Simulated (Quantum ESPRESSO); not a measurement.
# CdH2 (invented, CdI2 type): deformation potentials from strained cells

Aim: how do the band edges of CdH2 (invented, CdI2 type) move and split under small strains? The cell was relaxed beforehand at this level; its volume lies 16.4 % under that of the starting entry.

Calculated with Quantum ESPRESSO 7.5; DFT PBE, scalar-relativistic, plane waves, SG15 norm-conserving pseudopotentials.

## (1) The structure

Symmetry: P-3m1, No. 164, trigonal system. Conventional cell: a = 3.170 Å, b = 3.170 Å, c = 5.156 Å, α = 90.00°, β = 90.00°, γ = 120.00°. Nearest to Cd lie 6 H at 2.09 Å. H has 3 Cd at 2.09 Å nearest. Farther neighbours are not listed.

## (2) Ground state

The self-consistent density of the unstrained cell, on which its band runs build.

Input file scf.in:

```
 &control
    calculation='scf',
    prefix='x',
    outdir='./tmp',
    pseudo_dir='./pseudo',
    tprnfor=.true.,
    tstress=.true.,
 /
 &system
    ibrav=0,
    nat=3,
    ntyp=2,
    ecutwfc=60.0,
    occupations='fixed',
    nbnd=13,
 /
 &electrons
    conv_thr=1.0d-12,
    mixing_beta=0.7,
    electron_maxstep=100,
 /
ATOMIC_SPECIES
 Cd    112.4140  Cd.upf
 H       1.0080  H.upf
CELL_PARAMETERS angstrom
     3.169670941    0.000000000    0.000000000
    -1.584835470    2.745015557    0.000000000
     0.000000000    0.000000000    5.156278578
ATOMIC_POSITIONS crystal
 Cd     0.000000000   0.000000000   0.000000000
 H      0.333333333   0.666666667   0.197676118
 H      0.666666667   0.333333333   0.802323882
K_POINTS automatic
 9 9 4 0 0 0
```

Command:

```sh
OMP_NUM_THREADS=1 mpirun -n 4 pw.x -nk 4 -in scf.in > scf.out
```

Log:

```text
Program PWSCF v.7.5

     This program is part of the open-source Quantum ESPRESSO suite
     for quantum simulation of materials; please cite
         "P. Giannozzi et al., J. Phys.:Condens. Matter 21 395502 (2009);
         "P. Giannozzi et al., J. Phys.:Condens. Matter 29 465901 (2017);
         "P. Giannozzi et al., J. Chem. Phys. 152 154105 (2020);
     in publications or presentations arising from this work. More details at

     Message from routine setup:
[...]
Total force =     0.000012     Total SCF correction =     0.000000

     Computing stress (Cartesian axis) and pressure

          total   stress  (Ry/bohr**3)                   (kbar)     P=       -0.72
  -0.00000444   0.00000000  -0.00000000           -0.65        0.00       -0.00
   0.00000000  -0.00000444  -0.00000000            0.00       -0.65       -0.00
   0.00000000   0.00000000  -0.00000591            0.00        0.00       -0.87

     Writing all to output data dir ./tmp/x.save/ :
     XML data file, charge density, pseudopotentials, collected wavefunctions

   JOB DONE.
[key lines of the parts left out:]
!    total energy              =    -313.11498661 Ry
convergence has been achieved in  10 iterations
```

Wall time 6.6 s (4 MPI ranks of Arm Neoverse V1, shared host); peak memory 0.09 GiB.

A gap read on the k-mesh alone can miss the band edges.

This step gave:

* free energy: -4260.1464 eV
* energy per atom: -1420.0488 eV
* volume per atom: 14.95 Å³
* pressure: -0.07233 GPa
* gap on the ground-state mesh: 1.635 eV

At this level the gap is 1.63 eV on the k-mesh of the self-consistent run, which can miss the band edges.

## (3) Effective masses

Central differences along 13 directions give the curvature at each extremum. Two step lengths are used, which the caption names.

Input file bands.in:

```
 &control
  verbosity = 'high'
    calculation='bands',
    prefix='x',
    outdir='./tmp',
    pseudo_dir='./pseudo',
 /
 &system
  nbnd = 20
    ibrav=0,
    nat=3,
    ntyp=2,
    ecutwfc=60.0,
    occupations='fixed',
 /
 &electrons
  diago_full_acc = .true.
  diago_thr_init = 1.0d-9
    conv_thr=1.0d-12,
    mixing_beta=0.7,
    electron_maxstep=100,
 /
ATOMIC_SPECIES
 Cd    112.4140  Cd.upf
 H       1.0080  H.upf
CELL_PARAMETERS angstrom
     3.169670941    0.000000000    0.000000000
    -1.584835470    2.745015557    0.000000000
     0.000000000    0.000000000    5.156278578
ATOMIC_POSITIONS crystal
 Cd     0.000000000   0.000000000   0.000000000
 H      0.333333333   0.666666667   0.197676118
 H      0.666666667   0.333333333   0.802323882
K_POINTS crystal
 106
   0.333333333  0.333333333  0.000000000 1
   0.353512085  0.323243957  0.000000000 1
   0.333333333  0.350808645  0.000000000 1
   0.333333333  0.333333333  0.032825889 1
   0.347601866  0.338555979  0.000000000 1
   0.347601866  0.313842156  0.000000000 1
   0.347601866  0.326199067  0.023211409 1
   0.347601866  0.326199067 -0.023211409 1
      [... 98 more points cut here ...]
```

Command:

```sh
OMP_NUM_THREADS=1 mpirun -n 4 pw.x -nk 4 -in bands.in > bands.out
```

Log:

```text
[banner, memory and clock lines left out]
Program PWSCF v.7.5

     Atomic positions and unit cell read from directory:
     ./tmp/x.save/

     Message from routine setup:
     using ibrav=0 with symmetry is DISCOURAGED, use correct ibrav instead

     G-vector sticks info

     bravais-lattice index     =            0
     lattice parameter (alat)  =       5.9898  a.u.
     unit-cell volume          =     302.7554 (a.u.)^3
     number of atoms/cell      =            3
     number of atomic types    =            2
     number of electrons       =        22.00
[...]
16.1314  17.3638  25.5569  25.9561

          k = 0.3333 0.5975 0.0000 (  2394 PWs)   bands (ev):

[...]
16.1054  17.3704  25.5186  25.9918

          k = 0.3333 0.5774 0.0202 (  2394 PWs)   bands (ev):

[...]
15.9523  17.3549  25.7908  25.7908

     [... levels at further points cut ...]
          k = 0.2596 0.3859-0.0233 (  2373 PWs)   bands (ev):

   -96.3775 -57.4350 -57.4252 -57.4125  -2.9862  -2.4721  -2.4156  -2.1759
    -1.9097   1.2575   5.2599   8.6947  10.6959  12.4581  14.0020  15.3997
    18.4008  19.6290  22.3384  24.9822

     XML data file, pseudopotentials, collected wavefunctions
```

Run time: 11 s. Hardware: 4 MPI ranks; peak memory 0.09 GiB.

Numbers from this step:

```yaml
gap: 1.601 eV
least_direct_gap_at_the_extrema: 2.835 eV
```

Principal masses from central differences at 0.008 and 0.03 1/Å; none where several bands meet, where no mass tensor could be fitted or where the gap at the point is too small for a parabola; 0.04 and 0.08 1/Å away from Γ, extrapolated to zero step, since the plane-wave count jumps with k. Band extrema:

```
      band     point      k1      k2  k3  valleys in the zone  degeneracy  E - E_VBM (eV)  direct gap there (eV)  m1 (m_e)  m2 (m_e)  m3 (m_e)  DOS mass of one valley (m_e)  conductivity mass (m_e)  non-parabolicity (1/eV)
conduction         K  0.3333  0.3333   0                    2           1           1.601                  2.835     0.224     0.224      2.37                         0.493                    0.321                        -
   valence  Γ-K 0.71  0.2363  0.2363   0                    6           1               0                   3.29     0.353     0.651      2.18                         0.794                    0.621                        -
```

The refined gap is 1.601 eV, 33 meV under the value on the ground-state mesh, which misses an extremum.

## (4) Ground state of the strained cell: uniform, +1 %

Uniform scaling of the cell gives the volume potentials and the stiffness against it.

The cell differs from the one that the last finished run ended in (a 3.170 → 3.201 Å, b 3.170 → 3.201 Å, c 5.156 → 5.208 Å).

Input file relax.in:

```
 &control
    calculation='relax',
    prefix='x',
    outdir='./tmp',
    pseudo_dir='./pseudo',
    tprnfor=.true.,
    tstress=.true.,
    forc_conv_thr=1.5d-04,
    etot_conv_thr=1.0d-06,
    nstep=40,
 /
 &system
    ibrav=0,
    nat=3,
    ntyp=2,
    ecutwfc=60.0,
    occupations='fixed',
    nbnd=13,
 /
 &electrons
    conv_thr=1.0d-10,
    mixing_beta=0.7,
    electron_maxstep=100,
 /
 &ions
 /
ATOMIC_SPECIES
 Cd    112.4140  Cd.upf
 H       1.0080  H.upf
CELL_PARAMETERS angstrom
     3.201367651    0.000000000    0.000000000
    -1.600683825    2.772465712    0.000000000
     0.000000000    0.000000000    5.207841364
ATOMIC_POSITIONS crystal
 Cd     0.000000000   0.000000000   0.000000000
 H      0.333333333   0.666666667   0.197676118
 H      0.666666667   0.333333333   0.802323882
K_POINTS automatic
 9 9 4 0 0 0
```

Command:

```sh
OMP_NUM_THREADS=1 mpirun -n 4 pw.x -nk 4 -in relax.in > relax.out
```

Log:

```text
[banner, memory and clock lines left out]
Program PWSCF v.7.5

     Message from routine setup:
     using ibrav=0 with symmetry is DISCOURAGED, use correct ibrav instead

     G-vector sticks info

     bravais-lattice index     =            0
     lattice parameter (alat)  =       6.0497  a.u.
     unit-cell volume          =     311.9292 (a.u.)^3
     number of atoms/cell      =            3
     number of atomic types    =            2
     number of electrons       =        22.00
[...]
bfgs converged in   8 scf cycles and   7 bfgs steps
     (criteria: energy <  1.0E-06 Ry, force <  1.5E-04 Ry/Bohr)

     End of BFGS Geometry Optimization

     Final energy             =    -313.1148125350 Ry

     File ./tmp/x.bfgs deleted, as requested
Begin final coordinates

ATOMIC_POSITIONS (crystal)
[...]
H                0.3333333330        0.6666666670        0.1925343950
H                0.6666666670        0.3333333330        0.8074656050
End final coordinates

     XML data file, charge density, pseudopotentials, collected wavefunctions
[key lines of the parts left out:]
!    total energy              =    -313.11481254 Ry
convergence has been achieved in   2 iterations
```

Elapsed: 25 s, on 4 MPI ranks; peak memory 0.14 GiB.

Relaxation path:

```
step  energy less that of the first step (eV)  largest force (eV/Å)
   1                                   0.0000                0.0887
   2                                  -0.0003                0.0827
   3                                  -0.0006                0.0761
   4                                  -0.0011                0.0661
   5                                  -0.0016                0.0512
   6                                  -0.0021                0.0287
   7                                  -0.0024                0.0001
   8                                  -0.0024                0.0001
```

The atoms that moved most (Å):

```
atom     dx     dy      dz  length
  H2  0.000  0.000  -0.027   0.027
  H3  0.000  0.000   0.027   0.027
```

Final coordinates:

```cif
data_structure
_symmetry_space_group_name_H-M 'P 1'
_symmetry_Int_Tables_number 1
_cell_length_a 3.2014
_cell_length_b 3.2014
_cell_length_c 5.2078
_cell_angle_alpha 90.000
_cell_angle_beta 90.000
_cell_angle_gamma 120.000
_cell_volume 46.22
loop_
_atom_site_label
_atom_site_type_symbol
_atom_site_fract_x
_atom_site_fract_y
_atom_site_fract_z
_atom_site_occupancy
Cd1 Cd 0.00000 0.00000 0.00000 1
H2 H 0.33333 0.66667 0.19253 1
H3 H 0.66667 0.33333 0.80747 1
```

The relaxation ends 0.8 meV an atom lower, with a largest force of 1.3e-4 eV/Å.

## (5) Strained cell: uniform, +1 %

The levels at the band extrema in this cell.

Input file bands.in:

```
 &control
  verbosity = 'high'
    calculation='bands',
    prefix='x',
    outdir='./tmp',
    pseudo_dir='./pseudo',
 /
 &system
  nbnd = 17
    ibrav=0,
    nat=3,
    ntyp=2,
    ecutwfc=60.0,
    occupations='fixed',
 /
 &electrons
  diago_full_acc = .true.
  diago_thr_init = 1.0d-9
    conv_thr=1.0d-10,
    mixing_beta=0.7,
    electron_maxstep=100,
 /
 ATOMIC_SPECIES
 Cd    112.4140  Cd.upf
 H       1.0080  H.upf
CELL_PARAMETERS angstrom
     3.201367651    0.000000000    0.000000000
    -1.600683825    2.772465712    0.000000000
     0.000000000    0.000000000    5.207841364
ATOMIC_POSITIONS crystal
 Cd     0.000000000   0.000000000   0.000000000
 H      0.333333333   0.666666667   0.192534395
 H      0.666666667   0.333333333   0.807465605
K_POINTS crystal
 4
   0.333333333  0.333333333  0.000000000 1
  -0.472561171  0.236280585  0.000000000 1
  -0.236280585 -0.236280585  0.000000000 1
  -0.236280585  0.472561171  0.000000000 1
```

Command:

```sh
OMP_NUM_THREADS=1 mpirun -n 4 pw.x -nk 4 -in bands.in > bands.out
```

Log:

```text
[banner, memory and clock lines left out]
Program PWSCF v.7.5

     Atomic positions and unit cell read from directory:
     ./tmp/x.save/

     Message from routine setup:
     using ibrav=0 with symmetry is DISCOURAGED, use correct ibrav instead

     G-vector sticks info

     bravais-lattice index     =            0
     lattice parameter (alat)  =       6.0497  a.u.
     unit-cell volume          =     311.9292 (a.u.)^3
     number of atoms/cell      =            3
     number of atomic types    =            2
     number of electrons       =        22.00
[...]
-2.3168   3.7139   3.7139   6.4835  11.7120  11.7120  12.1739  15.5433
    15.5433

          k =-0.4726-0.0000 0.0000 (  2435 PWs)   bands (ev):

   -96.6815 -57.7336 -57.7255 -57.7173  -3.2252  -2.7528  -2.7134  -2.4841
[...]
18.0572

          k =-0.2363-0.4092 0.0000 (  2435 PWs)   bands (ev):

[...]
18.0572

          k =-0.2363 0.4092 0.0000 (  2435 PWs)   bands (ev):

   -96.6815 -57.7336 -57.7255 -57.7173  -3.2252  -2.7528  -2.7134  -2.4841
    -2.2235   1.0819   4.9497   8.1486  10.2772  12.2233  13.6019  14.7135
    18.0572

     XML data file, pseudopotentials, collected wavefunctions
```

Run time: 1 s. Hardware: 4 MPI ranks; peak memory 0.14 GiB; 3.7 s of CPU time.

From the highest filled level of the list; bands 1 to 11 are filled. Levels at the listed points:

```
     k1       k2  k3  band 9 (eV)  band 10 (eV)  band 11 (eV)  band 12 (eV)  band 13 (eV)  band 14 (eV)
 0.3333   0.3333   0       -7.266        -1.236        -1.236         1.534         6.762         6.762
-0.4726   0.2363   0       -7.173        -3.868             0         3.199         5.327         7.274
-0.2363  -0.2363   0       -7.173        -3.868             0         3.199         5.327         7.274
-0.2363   0.4726   0       -7.173        -3.868             0         3.199         5.327         7.274
```

## (6) Ground state of the strained cell: uniform, -1 %

The opposite sign, so that central differences cancel the even orders.

The cell differs from the one that the last finished run ended in (a 3.201 → 3.138 Å, b 3.201 → 3.138 Å, c 5.208 → 5.105 Å).

relax.in: that of step 4 with these lines changed.

```diff
@@ -30,5 +30,5 @@
 CELL_PARAMETERS angstrom
-     3.201367651    0.000000000    0.000000000
-    -1.600683825    2.772465712    0.000000000
-     0.000000000    0.000000000    5.207841364
+     3.137974232    0.000000000    0.000000000
+    -1.568987116    2.717565401    0.000000000
+     0.000000000    0.000000000    5.104715792
 ATOMIC_POSITIONS crystal
```

Command:

```sh
OMP_NUM_THREADS=1 mpirun -n 4 pw.x -nk 4 -in relax.in > relax.out
```

Log:

```text
[banner, memory and clock lines left out]
Program PWSCF v.7.5

     Message from routine setup:
     using ibrav=0 with symmetry is DISCOURAGED, use correct ibrav instead

     G-vector sticks info

     bravais-lattice index     =            0
     lattice parameter (alat)  =       5.9299  a.u.
     unit-cell volume          =     293.7633 (a.u.)^3
     number of atoms/cell      =            3
     number of atomic types    =            2
     number of electrons       =        22.00
[...]
bfgs converged in   8 scf cycles and   7 bfgs steps
     (criteria: energy <  1.0E-06 Ry, force <  1.5E-04 Ry/Bohr)

     End of BFGS Geometry Optimization

     Final energy             =    -313.1146994311 Ry

     File ./tmp/x.bfgs deleted, as requested
Begin final coordinates

ATOMIC_POSITIONS (crystal)
[...]
H                0.3333333330        0.6666666670        0.2029457445
H                0.6666666670        0.3333333330        0.7970542555
End final coordinates

     XML data file, charge density, pseudopotentials, collected wavefunctions
[key lines of the parts left out:]
!    total energy              =    -313.11469943 Ry
convergence has been achieved in   2 iterations
```

Run time: 23 s. Hardware: 4 MPI ranks; peak memory 0.14 GiB.

Step by step:

```
step  energy less that of the first step (eV)  largest force (eV/Å)
   1                                   0.0000                0.0959
   2                                  -0.0004                0.0888
   3                                  -0.0007                0.0810
   4                                  -0.0012                0.0694
   5                                  -0.0018                0.0519
   6                                  -0.0024                0.0259
   7                                  -0.0026                0.0001
   8                                  -0.0026                0.0001
```

The atoms that moved most (Å):

```
atom     dx     dy      dz  length
  H2  0.000  0.000   0.027   0.027
  H3  0.000  0.000  -0.027   0.027
```

The relaxed structure:

```xyz
3
Lattice="3.1380 0.0000 0.0000 -1.5690 2.7176 0.0000 0.0000 0.0000 5.1047" Properties=species:S:1:pos:R:3 pbc="T T T"
Cd    0.0000    0.0000    0.0000
H     0.0000    1.8117    1.0360
H     1.5690    0.9059    4.0687
```

The relaxation ends 0.9 meV an atom lower, with a largest force of 1.2e-4 eV/Å.

## (7) Strained cell: uniform, -1 %

bands.in: that of step 5 with these lines changed.

```diff
@@ -26,9 +26,9 @@
 CELL_PARAMETERS angstrom
-     3.201367651    0.000000000    0.000000000
-    -1.600683825    2.772465712    0.000000000
-     0.000000000    0.000000000    5.207841364
+     3.137974232    0.000000000    0.000000000
+    -1.568987116    2.717565401    0.000000000
+     0.000000000    0.000000000    5.104715792
 ATOMIC_POSITIONS crystal
  Cd     0.000000000   0.000000000   0.000000000
- H      0.333333333   0.666666667   0.192534395
- H      0.666666667   0.333333333   0.807465605
+ H      0.333333333   0.666666667   0.202945744
+ H      0.666666667   0.333333333   0.797054256
 K_POINTS crystal
```

Command:

```sh
OMP_NUM_THREADS=1 mpirun -n 4 pw.x -nk 4 -in bands.in > bands.out
```

Log:

```text
[banner, memory and clock lines left out]
Program PWSCF v.7.5

     Atomic positions and unit cell read from directory:
     ./tmp/x.save/

     Message from routine setup:
     using ibrav=0 with symmetry is DISCOURAGED, use correct ibrav instead

     G-vector sticks info

     bravais-lattice index     =            0
     lattice parameter (alat)  =       5.9299  a.u.
     unit-cell volume          =     293.7633 (a.u.)^3
     number of atoms/cell      =            3
     number of atomic types    =            2
     number of electrons       =        22.00
[...]
-1.6875   4.4173   4.4173   7.3174  12.3915  12.3915  13.0327  16.3154
    16.3154

          k =-0.4726-0.0000 0.0000 (  2317 PWs)   bands (ev):

   -96.0627 -57.1260 -57.1153 -57.0967  -2.6936  -2.1739  -2.1524  -1.8811
[...]
18.9333

          k =-0.2363-0.4092 0.0000 (  2317 PWs)   bands (ev):

[...]
18.9333

          k =-0.2363 0.4092 0.0000 (  2317 PWs)   bands (ev):

   -96.0627 -57.1260 -57.1153 -57.0967  -2.6936  -2.1739  -2.1524  -1.8811
    -1.5912   1.6715   5.6477   9.0289  11.0536  12.7702  14.4552  15.6430
    18.9333

     XML data file, pseudopotentials, collected wavefunctions
```

It took 0.98 s on 4 MPI ranks; peak memory 0.14 GiB.

From the highest filled level of the list; bands 1 to 11 are filled. Levels at the listed points:

```
     k1       k2  k3  band 9 (eV)  band 10 (eV)  band 11 (eV)  band 12 (eV)  band 13 (eV)  band 14 (eV)
 0.3333   0.3333   0       -7.335         -1.23         -1.23          1.67         6.744         6.744
-0.4726   0.2363   0       -7.239        -3.976             0         3.381         5.406         7.122
-0.2363  -0.2363   0       -7.239        -3.976             0         3.381         5.406         7.122
-0.2363   0.4726   0       -7.239        -3.976             0         3.381         5.406         7.122
```

[end of part 1 of 3]

[Launcher and loader lines and one remark on files are left out of these logs.]

[Logs are printed without paths, hosts, clocks, repeated set-up lines and the standing remarks that a program may print on its own settings, such as how far it seeks lower states.]

[Hosts, paths, dates, database ids (printed as entryN), source tags and the programs' standing remarks are cut or masked in the printed files.]
